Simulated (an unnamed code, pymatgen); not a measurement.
# Indexing a powder pattern

The list is the powder pattern of one crystalline phase, taken with X-rays of λ = 0.8266 Å. It contains I, Na and H. Its calculated density is 3.30 g/cm³.

The pattern is calculated, not measured: kinematic powder X-ray diffraction, neutral independent atoms without anomalous dispersion, Lorentz-polarisation factor of an unpolarised beam without monochromator (pymatgen; no thermal factor). Listed are lines of intensity 1 or more between 1° and 20°.

```csv
2θ (°),I
8.573,7.0
11.027,65.1
11.096,100.0
12.345,28.3
13.095,57.1
14.405,65.2
15.453,47.7
15.667,83.2
17.195,83.1
17.929,3.3
18.219,50.3
19.524,16.8
```

Find the lattice, the cell and the symmetry.

A cell with monoclinic axes accounts for every line: 1/d² = h²a*² + k²b*² + l²c*² + 2hl a*c* cos β*. Least squares over the listed lines gives a*² = 0.019030, b*² = 0.013679, c*² = 0.054042 and 2a*c* cos β* = 0.019069 Å⁻².

| 2θ (°) | 1/d² obs | hkl | 1/d² calc |
| --- | --- | --- | --- |
| 8.573 | 0.03271 | 110 | 0.03271 |
| 11.027 | 0.05404 | 001 | 0.05404 |
| 11.096 | 0.05472 | 020 | 0.05472 |
| 12.345 | 0.06768 | 1 1 -1 | 0.06768 |
| 13.095 | 0.07612 | 200 | 0.07612 |
| 14.405 | 0.09202 | 2 0 -1 | 0.09202 |
| 15.453 | 0.10582 | 111 | 0.10582 |
| 15.667 | 0.10875 | 021 | 0.10876 |
| 17.195 | 0.13083 | 220 | 0.13083 |
| 17.929 | 0.14214 | 130 | 0.14214 |
| 18.219 | 0.14674 | 2 2 -1 | 0.14674 |
| 19.524 | 0.16830 | 201 | 0.16830 |

Cell: a = 7.5924 Å, b = 8.5501 Å, c = 4.5054 Å, β = 107.30°; volume 279.3 Å³. Other choices of a and c in the same plane describe the same lattice.

All indices obey h+k=2n, so the lattice is C-centred (C). The space group sets no further condition on zones or rows. Absences alone leave C2, Cm and C2/m; intensities must choose among them.

The cell's mass is ρV/1.6605 = 556 u, which 2 × NaHI2 (277.81 u each) matches.

The structure behind the pattern is NaHI2 in C2 (no. 5):

| site | atom | x | y | z |
| --- | --- | --- | --- | --- |
| 4c | I | 0.7693 | 0.0720 | 0.0906 |
| 2b | Na | 1/2 | 0.2620 | 1/2 |
| 2a | H | 1/2 | 0.5949 | 0 |

A made-up structure: cell and coordinates come from a PBE relaxation of a made-up starting structure.

Wall times of the underlying runs (NaHI2), all on 4 threads of Arm Neoverse N1, shared host:

| program | run | level | atoms | k-mesh | cutoff | wall time |
| --- | --- | --- | --- | --- | --- | --- |
| pymatgen | X-ray powder pattern | – | – | – | – | 2.1 s |
| unnamed code | cell relaxation | PBE | 4 | 5×5×6 | 420 eV | 89 s |

[Logs are printed without paths, hosts, clocks, repeated set-up lines and the standing remarks that a program may print on its own settings, such as how far it seeks lower states.]

[A formula made up here can match a known compound.]
